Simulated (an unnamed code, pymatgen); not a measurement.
**MgCr: calculated diffraction lines**

```cif
data_sample
_cell_length_a 3.27475
_cell_length_b 3.27475
_cell_length_c 3.27475
_cell_angle_alpha 90.0000
_cell_angle_beta 90.0000
_cell_angle_gamma 90.0000
_space_group_name_H-M_alt 'Pm-3m'
_space_group_IT_number 221
loop_
_space_group_symop_operation_xyz
  'x,y,z'
  '-x,-y,-z'
  '-y,x,z'
  'y,-x,-z'
  '-x,-y,z'
  'x,y,-z'
  'y,-x,z'
  '-y,x,-z'
  'x,-y,-z'
  '-x,y,z'
  '-y,-x,-z'
  'y,x,z'
  '-x,y,-z'
  'x,-y,z'
  'y,x,-z'
  '-y,-x,z'
  'z,x,y'
  '-z,-x,-y'
  'z,-y,x'
  '-z,y,-x'
  'z,-x,-y'
  '-z,x,y'
  'z,y,-x'
  '-z,-y,x'
  '-z,x,-y'
  'z,-x,y'
  '-z,-y,-x'
  'z,y,x'
  '-z,-x,y'
  'z,x,-y'
  '-z,y,x'
  'z,-y,-x'
  'y,z,x'
  '-y,-z,-x'
  'x,z,-y'
  '-x,-z,y'
  '-y,z,-x'
  'y,-z,x'
  '-x,z,y'
  'x,-z,-y'
  '-y,-z,x'
  'y,z,-x'
  '-x,-z,-y'
  'x,z,y'
  'y,-z,-x'
  '-y,z,x'
  'x,-z,y'
  '-x,z,-y'
loop_
_atom_site_label
_atom_site_type_symbol
_atom_site_fract_x
_atom_site_fract_y
_atom_site_fract_z
_atom_site_occupancy
  Cr1 Cr 0.500000 0.500000 0.500000 1
  Mg1 Mg 0.000000 0.000000 0.000000 1
```

A made-up structure: cell and coordinates come from a PBEsol relaxation of a made-up starting structure.

Q: Which lines appear with Mo Kα1 X-rays, λ = 0.7093 Å between 1° and 70°, and how strong are they (lines of intensity 0.1 or more; no thermal factor)?

| 2θ (°) | d (Å) | I | hkl |
| --- | --- | --- | --- |
| 12.434 | 3.2748 | 16.2 | 100 |
| 17.620 | 2.3156 | 100.0 | 110 |
| 21.623 | 1.8907 | 4.2 | 111 |
| 25.018 | 1.6374 | 17.2 | 200 |
| 28.028 | 1.4645 | 5.1 | 210 |
| 30.767 | 1.3369 | 34.4 | 211 |
| 35.674 | 1.1578 | 10.0 | 220 |
| 37.918 | 1.0916 | 2.2 | 221, 300 |
| 40.055 | 1.0356 | 12.7 | 310 |
| 42.100 | 0.9874 | 1.2 | 311 |
| 44.068 | 0.9453 | 2.8 | 222 |
| 45.968 | 0.9083 | 0.9 | 320 |
| 47.809 | 0.8752 | 12.0 | 321 |
| 51.341 | 0.8187 | 1.1 | 400 |
| 53.042 | 0.7942 | 1.1 | 410, 322 |
| 54.706 | 0.7719 | 5.1 | 411, 330 |
| 56.336 | 0.7513 | 0.5 | 331 |
| 57.937 | 0.7323 | 2.7 | 420 |
| 59.509 | 0.7146 | 0.8 | 421 |
| 61.057 | 0.6982 | 2.2 | 332 |
| 64.085 | 0.6685 | 1.9 | 422 |
| 65.570 | 0.6550 | 0.4 | 430, 500 |
| 67.038 | 0.6422 | 4.9 | 431, 510 |
| 68.490 | 0.6302 | 0.4 | 511, 333 |

The strongest lines are 110 at 17.62°, 211 at 30.77° and 200 at 25.02°. These are simulated lines (pymatgen; kinematic powder X-ray diffraction, neutral independent atoms without anomalous dispersion, Lorentz-polarisation factor of an unpolarised beam without monochromator).

Intensity goes as |F|² × multiplicity × Lorentz-polarisation factor, with F = Σ f exp(−B s²) × Σ exp 2πi(hx + ky + lz) over the elements, s = sin θ/λ (f in electrons):

| hkl | s (Å⁻¹) | Cr: f·T × phase sum | Mg: f·T × phase sum | abs F | m | LP | I |
| --- | --- | --- | --- | --- | --- | --- | --- |
| 110 | 0.216 | 17.70 × (1.00) | 8.51 × (1.00) | 26.2 | 12 | 82.3 | 100.0 |
| 331 | 0.666 | 7.91 × (-1.00) | 3.44 × (1.00) | 4.5 | 24 | 6.7 | 0.5 |
| 200 | 0.305 | 14.77 × (1.00) | 7.37 × (1.00) | 22.1 | 6 | 39.8 | 17.2 |

For 110, |F| is 100 % of what all atoms in phase would give; for 331 it is 39 %.

Give the powder pattern for neutrons of λ = 1.594 Å, 2θ from 10° to 90° (lines of intensity 1 or more; isotropic B of 1 Å² (Cr) and 0.88 Å² (Mg)).

```csv
2θ (°),d (Å),I,hkl
28.172,3.2748,3.8,100
40.264,2.3156,100.0,110
49.864,1.8907,1.7,111
58.255,1.6374,24.6,200
65.941,1.4645,3.1,210
73.189,1.3369,65.6,211
87.003,1.1578,25.0,220
```

The strongest lines are 110 at 40.26°, 211 at 73.19° and 220 at 87.00°. These are simulated lines (pymatgen; kinematic powder neutron diffraction, constant wavelength, bound coherent scattering lengths of natural elements, Lorentz factor 1/(sin² θ cos θ), nuclear scattering alone).

Scattering powers: Cr Z = 24, b = 3.635 fm and Mg Z = 12, b = 5.375 fm.

Measured cost of the runs behind these results (MgCr), all on 4 threads of Intel Xeon 6975P-C (Granite Rapids), shared host:

| program | run | level | atoms | k-mesh | cutoff | wall time |
| --- | --- | --- | --- | --- | --- | --- |
| pymatgen | X-ray powder pattern | – | – | – | – | 0.92 s |
| pymatgen | neutron powder pattern | – | – | – | – | 0.96 s |
| unnamed code | cell relaxation | PBEsol, spin-polarised | 2 | 8×8×8 | 420 eV | 2.6 s |

[Logs are printed without paths, hosts, clocks, repeated set-up lines and the standing remarks that a program may print on its own settings, such as how far it seeks lower states.]

[A formula made up here can match a known compound.]
